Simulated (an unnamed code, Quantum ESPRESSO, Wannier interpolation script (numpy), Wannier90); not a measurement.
# Do two codes agree on the Hall response of 1T BiSBr monolayer?, part 2 of 2

Aim: run one cell of 1T BiSBr monolayer through two programs and see how far the Hall conductivities agree.

unnamed code, and Quantum ESPRESSO with Wannier90; PBE, plane waves, spinors with spin–orbit coupling; Wannier interpolation.

So far. Step 7 (Berry-phase sums): The model follows the run's bands within 2.06 eV of the Fermi energy to 15 meV r.m.s. and 54 meV at worst, inside the 50 and 400 meV that were set as limits. Step 7 (Berry-phase sums): On the meshes from coarse to fine the spin Hall component z:xy at 300 K reads -0.021, -0.020 and -0.020 (hbar/e) e²/h. The value is small.

**8. Self-consistent run, Quantum ESPRESSO**

Level of this step: PBE plane-wave DFT on spinors with spin-orbit coupling, PseudoDojo norm-conserving fully relativistic potentials (Quantum ESPRESSO).

The second program starts from the same cell.

Contents of scf.in:

```
&control
  calculation = 'scf', prefix = 'w', outdir = './tmp', pseudo_dir = './pseudo'
/
&system
  ibrav = 0, nat = 3, ntyp = 3
  ecutwfc = 56
  occupations = 'smearing', smearing = 'fd', degauss = 0.003675
  nbnd = 37
  noncolin = .true., lspinorb = .true.
/
&electrons
  conv_thr = 1e-09, mixing_beta = 0.7, mixing_mode = 'plain', electron_maxstep = 100
/
CELL_PARAMETERS angstrom
 4.10619049 -0.00000000 0.00000000
 -2.05309524 3.55606528 -0.00000000
 0.00000000 -0.00000000 16.00000000
ATOMIC_SPECIES
 Bi 1.0 Bi.upf
 S 1.0 S.upf
 Br 1.0 Br.upf
ATOMIC_POSITIONS crystal
 Bi -0.00000000 0.00000000 0.51169110
 S 0.33333333 0.66666667 0.59884701
 Br 0.66666667 0.33333333 0.38946189
K_POINTS automatic
 8 8 1 0 0 0
```

Launch:

```
$ OMP_NUM_THREADS=1 mpirun -n 4 pw.x -nk 4 -in scf.in > scf.out
```

The log of the run:

```text
[excerpt: banner, timings and solver notes left out]
Program PWSCF v.7.5 starts
     bravais-lattice index     =            0
     lattice parameter (alat)  =       7.7596  a.u.
     unit-cell volume          =    1576.6141 (a.u.)^3
     number of atoms/cell      =            3
     number of atomic types    =            3
     number of electrons       =        28.00
     number of Kohn-Sham states=           37
[...]
Called by electrons:
     Called by c_bands:
     Called by *egterg:
     Called by h_psi:
     General routines
     Parallel routines
=------------------------------------------------------------------------------=
   JOB DONE.
=------------------------------------------------------------------------------=
=------------------------------------------------------------------------------=
   JOB DONE.
=------------------------------------------------------------------------------=
[key lines of the parts left out:]
!    total energy              =    -217.43456924 Ry
the Fermi energy is    -1.4780 ev
convergence has been achieved in  11 iterations
```

This step gave:

```yaml
fermi_energy: -1.478 eV
```

The run, held to time reversal, converged; its Fermi energy lies at -1.48 eV on this program's zero.

**9. Non-self-consistent run**

This interface needs every point of a uniform mesh, without symmetry, and many empty states for the outer window.

Contents of nscf.in:

```
&control
  calculation = 'nscf', prefix = 'w', outdir = './tmp', pseudo_dir = './pseudo', verbosity = 'low'
/
&system
  ibrav = 0, nat = 3, ntyp = 3
  ecutwfc = 56
  occupations = 'smearing', smearing = 'fd', degauss = 0.003675
  nbnd = 91
  noncolin = .true., lspinorb = .true.
  nosym = .true., noinv = .true.
/
&electrons
  conv_thr = 1e-09, mixing_beta = 0.7, mixing_mode = 'plain', electron_maxstep = 100, diago_full_acc = .true.
/
CELL_PARAMETERS angstrom
 4.10619049 -0.00000000 0.00000000
 -2.05309524 3.55606528 -0.00000000
 0.00000000 -0.00000000 16.00000000
ATOMIC_SPECIES
 Bi 1.0 Bi.upf
 S 1.0 S.upf
 Br 1.0 Br.upf
ATOMIC_POSITIONS crystal
 Bi -0.00000000 0.00000000 0.51169110
 S 0.33333333 0.66666667 0.59884701
 Br 0.66666667 0.33333333 0.38946189
K_POINTS crystal
16
 0.0000000000 0.0000000000 0.0000000000 0.06250000
 0.0000000000 0.2500000000 0.0000000000 0.06250000
 0.0000000000 0.5000000000 0.0000000000 0.06250000
 ... (the rest of the uniform mesh)
```

Launch:

```
$ OMP_NUM_THREADS=1 mpirun -n 4 pw.x -nk 4 -in nscf.in > nscf.out
```

The log of the run:

```text
[excerpt: banner, timings and solver notes left out]
[banner, memory and clock lines left out]
     bravais-lattice index     =            0
     lattice parameter (alat)  =       7.7596  a.u.
     unit-cell volume          =    1576.6141 (a.u.)^3
     number of atoms/cell      =            3
     number of atomic types    =            3
     number of electrons       =        28.00
     number of Kohn-Sham states=           91
     kinetic-energy cutoff     =      56.0000  Ry
     charge density cutoff     =     224.0000  Ry
[...]
10.0007  10.0116  10.2283  10.2306  10.6357  10.6437  10.6531  10.6760
    10.7491  10.7702  11.2182  11.2290  11.5313  11.5703  12.1060  12.1464
    12.4814  12.5678  12.6930  12.7903  12.8177  12.8487  12.9143  12.9275
    13.8511  13.8720  14.1438  14.2239  14.3805  14.3961  14.8068  14.8155
    15.4320  15.5086  15.6729
     the Fermi energy is    -1.5476 ev
     (compare with:    -1.4780 eV, computed in scf)
     XML data file, pseudopotentials, collected wavefunctions
```

**10. The interface to Wannier90**

Overlaps between neighbouring points give spreads and the position operator; the spin matrices serve the spin current.

Contents of pw2wan.in:

```
&inputpp
  outdir = './tmp', prefix = 'w', seedname = 'w'
  write_mmn = .true., write_amn = .true., write_spn = .true., spn_formatted = .true.
/
```

Launch:

```
$ OMP_NUM_THREADS=1 mpirun -n 4 pw2wannier90.x -in pw2wan.in > pw2wannier90.out
```

The log of the run:

```text
[excerpt: banner, timings and solver notes left out]
[banner, memory and clock lines left out]
     Reading nscf_save data
     ./tmp/w.save/
     IMPORTANT: XC functional enforced from input :
     Exchange-correlation= PBE
                           (   1   4   3   4   0   0   0)
     Any further DFT definition will be discarded
     Please, verify this is what you really want
     Reading collected, re-writing distributed wavefunctions
      Spin CASE ( non-collinear )
  Wannier mode is: standalone
  -----------------
  *** Reading nnkp
  -----------------
[...]
0.000000    0.000000    1.993829  1  1  1    1.000000
[... cut ...]
  *** Compute  A projections
  Number of local k points =       16
  AMN calculated
  ---------------
  *** Compute  M
  ---------------
  Number of local k points =       16
  MMN calculated
  ------------------
  *** Compute  Spin
  ------------------
  Number of local k points =       16
  SPIN calculated
  *** Orbital terms are not computed
  *** SHC terms are not computed
  ----------------
  *** Write bands
  ----------------
  *** Plot info is not printed
  *** Parity info is not printed
  ------------
  *** Stop pp
  ------------
     Internal routines:
     Internal routines:
```

**11. Wannier90**

The subspace is chosen for smoothness across the zone with the frozen states kept; with no localisation steps the functions are the projections of the trial orbitals on that subspace.

Contents of w.win:

```
num_wann = 24
num_bands = 81
exclude_bands = 1-10
dis_win_max = 15.09
dis_froz_max = 1.57
dis_num_iter = 100
dis_conv_tol = 1e-7
dis_mix_ratio = 0.8
num_iter = 0
conv_tol = 1e-6
conv_window = 4
num_print_cycles = 50
guiding_centres = true
spinors = true
spn_formatted = true
write_u_matrices = true
begin projections
f=-0.000000,0.000000,0.511691:s;p
f=0.333333,0.666667,0.598847:s;p
f=0.666667,0.333333,0.389462:s;p
end projections
begin unit_cell_cart
ang
 4.10619049 -0.00000000 0.00000000
 -2.05309524 3.55606528 -0.00000000
 0.00000000 -0.00000000 16.00000000
end unit_cell_cart
begin atoms_frac
Bi -0.00000000 0.00000000 0.51169110
S 0.33333333 0.66666667 0.59884701
Br 0.66666667 0.33333333 0.38946189
end atoms_frac
mp_grid = 4 4 1
begin kpoints
 0.0000000000 0.0000000000 0.0000000000
 0.0000000000 0.2500000000 0.0000000000
 0.0000000000 0.5000000000 0.0000000000
 ... (the rest of the uniform mesh)
end kpoints
```

Launch:

```
$ OMP_NUM_THREADS=1 mpirun -n 4 wannier90.x w > wannier90.out
```

The log of the run:

```text
[excerpt: banners, tables of k-points and intermediate centres left out]
                                    SYSTEM
                                    ------
                              Lattice Vectors (Ang)
                    a_1     4.106190  -0.000000   0.000000
                    a_2    -2.053095   3.556065  -0.000000
                    a_3     0.000000  -0.000000  16.000000
                   Unit Cell Volume:     233.63010  (Ang^3)
                        Reciprocal-Space Vectors (Ang^-1)
                    b_1     1.530174   0.883446   0.000000
[...]
 All done: wannier90 exiting
```

Numbers from this step:

- gauge-invariant spread: 26.32 Å²
- diagonal spread: 0.01863 Å²
- off-diagonal spread: 12.61 Å²
- total spread: 38.94 Å²

Interpolated by postw90 (geninterp) along a path through the zone, the model misses the run's bands near the Fermi energy by 13 meV r.m.s. (40 meV at most).

**12. Sums over the zone**

The same sums are made on Wannier90's model.

A script takes Wannier90's subspace and gauge as they are, with no iterations of its own, and reads the exact spin matrices. Pairs of states closer than 0.02 eV are damped in the spin and orbital sums (the key broadening serves the optics alone). Meshes are rounded to multiples of the Wannier mesh, and the results are averaged over the point group, which imposes its zeros and equalities. The cell holds 16.0 Å along the normal, vacuum included. Logs give S/cm of that cell; tables and results give the sheet's conductance, and components with a current or field along the normal have no meaning.

Contents of berry.in:

```
seed = w
model = wannier90
reduce_mesh = true
fermi_energy = -1.51658
temperature = 300
threads = 4
meshes = 48 48 1  100 100 1  148 148 1
outer_window = -16.38 15.09
frozen_window = -16.38 1.57
broadening = 0.1
plane = -0.5 -0.5 -0.0  1 0 0  0 1 0
plane_points = 61
```

Launch:

```
$ python berry.py berry.in
```

The log of the run:

```text
Wannier interpolation of Berry-phase quantities

 bands 81, functions 24, k-points 16 (4 4 1), neighbours 8
 states in the outer window: 68 to 80; frozen: 20 to 22
 subspace: Omega_I = 26.3163 A^2 [...]; least singular value of the projections 5.96e-01; [...]; share on the trial orbitals 0.9660
 total spread 38.9411 A^2
   n      centre (A)                     spread (A^2)
   1    0.0000    0.0000    8.1919     1.4394
   2    0.0000    0.0000    8.1919     1.4394
   3    0.0000    0.0000    8.2266     2.5111
   4    0.0000    0.0000    8.2266     2.5111
   5    0.0000    0.0753    8.1841     2.4592
   6    0.0000    0.0753    8.1841     2.4592
[...]
sums are averaged over 12 operations of the point group (6 with time reversal)
 model ready after 0 s

 anomalous Hall conductivity at the Fermi level (S/cm)
   mesh            T = 0: yz          zx          xy    |  T: yz          zx          xy       seconds   points summed
   48   48    1          0.0         0.0         0.0  |         0.0         0.0         0.0       0.6      2304
  100  100    1          0.0         0.0         0.0  |         0.0         0.0         0.0       0.3      1040
  148  148    1          0.0         0.0         0.0  |         0.0         0.0         0.0       0.6      2128
 mesh 48 48 1: spin Hall z:xy x:yz y:zx       3.5       2.5       4.6; orbital      36.1      33.1      51.4; Nernst   0.000   0.000   0.000
 mesh 100 100 1: spin Hall z:xy x:yz y:zx       3.5       2.5       4.6; orbital      36.1      33.1      51.4; Nernst   0.000   0.000   0.000
 mesh 148 148 1: spin Hall z:xy x:yz y:zx       3.5       2.5       4.6; orbital      36.1      33.1      51.4; Nernst   0.000   0.000   0.000
 largest part removed by the averaging on the shifted mesh 48 48 1 (noise of model and mesh): ahc 0, shc 0, ohc 0

 at the Fermi level, T = 300 K: states below 18.000, density of states 0.000 /eV a cell
[...]
plasma energies xx yy zz (eV):    0.000    0.000    0.000
[...]
spin Hall conductivity ((hbar/e) S/cm); rows current, columns field
   x         0.7        0.0        0.0
             0.0       -0.7        2.5
             0.0       -4.6        0.0
   y         0.0       -0.7       -2.5
            -0.7        0.0        0.0
             4.6        0.0        0.0
   z         0.0        3.5        0.0
            -3.5        0.0        0.0
             0.0        0.0        0.0
 orbital (atom-centred) Hall conductivity ((hbar/e) S/cm); rows current, columns field
   x         5.3        0.0        0.0
             0.0       -5.3       33.1
             0.0      -51.4        0.0
   y         0.0       -5.3      -33.1
            -5.3        0.0        0.0
            51.4        0.0        0.0
   z         0.0       36.1        0.0
           -36.1        0.0        0.0
             0.0        0.0        0.0
[...]
curvature map on 61 x 61 points: largest |Omega| x y z (A^2)        1.9        1.8        3.2

 done after 3 s
```

Run time: 3.3 s. Hardware: 4 threads; peak memory 0.12 GiB; 7.3 s of CPU time.

The model follows the run's bands within 2.08 eV of the Fermi energy to 13 meV r.m.s. and 40 meV at worst, inside the 50 and 400 meV that were set as limits.

On the meshes from coarse to fine the spin Hall component z:xy at 300 K reads 0.014, 0.014 and 0.014 (hbar/e) e²/h. The value is small.

**13. The two chains compared**

Potentials: PAW in the unnamed code, norm-conserving in Quantum ESPRESSO. Cutoffs 420 and 761.9 eV, self-consistent meshes 6×6×1 and 8×8×1, smearing 0.05 and 0.05 eV.

| quantity | unnamed code | Quantum ESPRESSO |
| --- | --- | --- |
| spin Hall conductivity ((hbar/e) e²/h) | -0.02 | 0.014 |
| miss along the path near the Fermi energy, r.m.s. (eV) | 0.01510 | 0.0131 |

The runs together. The spin Hall conductivity by shift of the Fermi energy, zero at the neutral filling; values in (hbar/e) e²/h:

| shift of the Fermi energy (eV) | unnamed code | Quantum ESPRESSO |
| --- | --- | --- |
| -1.50 | 0.982 | 0.822 |
| -1.40 | 0.32 | 0.184 |
| -1.30 | 0.036 | 0.045 |
| -1.20 | 0.033 | 0.052 |
| -1.10 | 0.03 | 0.059 |
| -1.00 | 0.052 | 0.064 |
| -0.90 | 0.027 | 0.017 |
| -0.80 | 0.009 | 0.019 |
| -0.65 | 0.132 | 0.167 |
| -0.55 | 0.034 | 0.046 |
| -0.45 | -0.018 | 0.016 |
| -0.35 | -0.02 | 0.015 |
| -0.25 | -0.02 | 0.014 |
| -0.15 | -0.02 | 0.014 |
| -0.05 | -0.02 | 0.014 |
| 0.00 | -0.02 | 0.014 |
| 0.05 | -0.02 | 0.014 |
| 0.15 | -0.02 | 0.014 |
| 0.25 | -0.02 | 0.014 |
| 0.35 | -0.02 | 0.014 |
| 0.45 | -0.021 | 0.011 |
| 0.55 | -0.066 | -0.078 |
| 0.65 | -0.197 | -0.164 |
| 0.80 | -0.162 | -0.117 |
| 0.90 | -0.114 | -0.068 |
| 1.00 | -0.06 | -0.009 |
| 1.10 | -0.003 | 0.057 |
| 1.20 | 0.056 | 0.128 |
| 1.30 | 0.114 | 0.202 |
| 1.40 | 0.175 | 0.28 |
| 1.50 | 0.243 | 0.37 |

**14. Results**

```yaml
spin_hall_conductivity_dft: -0.02 (hbar/e) e²/h
spin_hall_conductivity_quantum_espresso: 0.014 (hbar/e) e²/h
direct_gap_between_filled_and_empty_bands: open
z_index_of_the_sheet: 0
```

**Reading.** At the Fermi energy the spin Hall values are small in both programs, -0.02 and 0.014. The Z₂ index is 0: no edge states are protected by time reversal. Both models are summed by one script on like meshes, so this tests the states and the Wannier functions, not the sum. The spin operators differ too: projected for the unnamed code, exact for Quantum ESPRESSO. The orbital Hall values in the logs, 0.136 and 0.149, use the same shells but different trial orbitals. Only the intrinsic part is computed; wherever there are carriers, scattering adds side-jump and skew parts of either sign.

[Logs and program files are shortened in this print: banners, set-up blocks, solver, clock and traceback lines can be left out without a mark of their own.]

[Logs are printed without paths, hosts, clocks, repeated set-up lines and the standing remarks that a program may print on its own settings, such as how far it seeks lower states.]

[Hosts, paths, dates, database ids (printed as entryN), source tags and the programs' standing remarks are cut or masked in the printed files.]

[Where a cell is said to come from a database of computed structures, the database is the Materials Project.]

[Lattice constants of own cells that a recipe calls measured were typed without a cited source.]
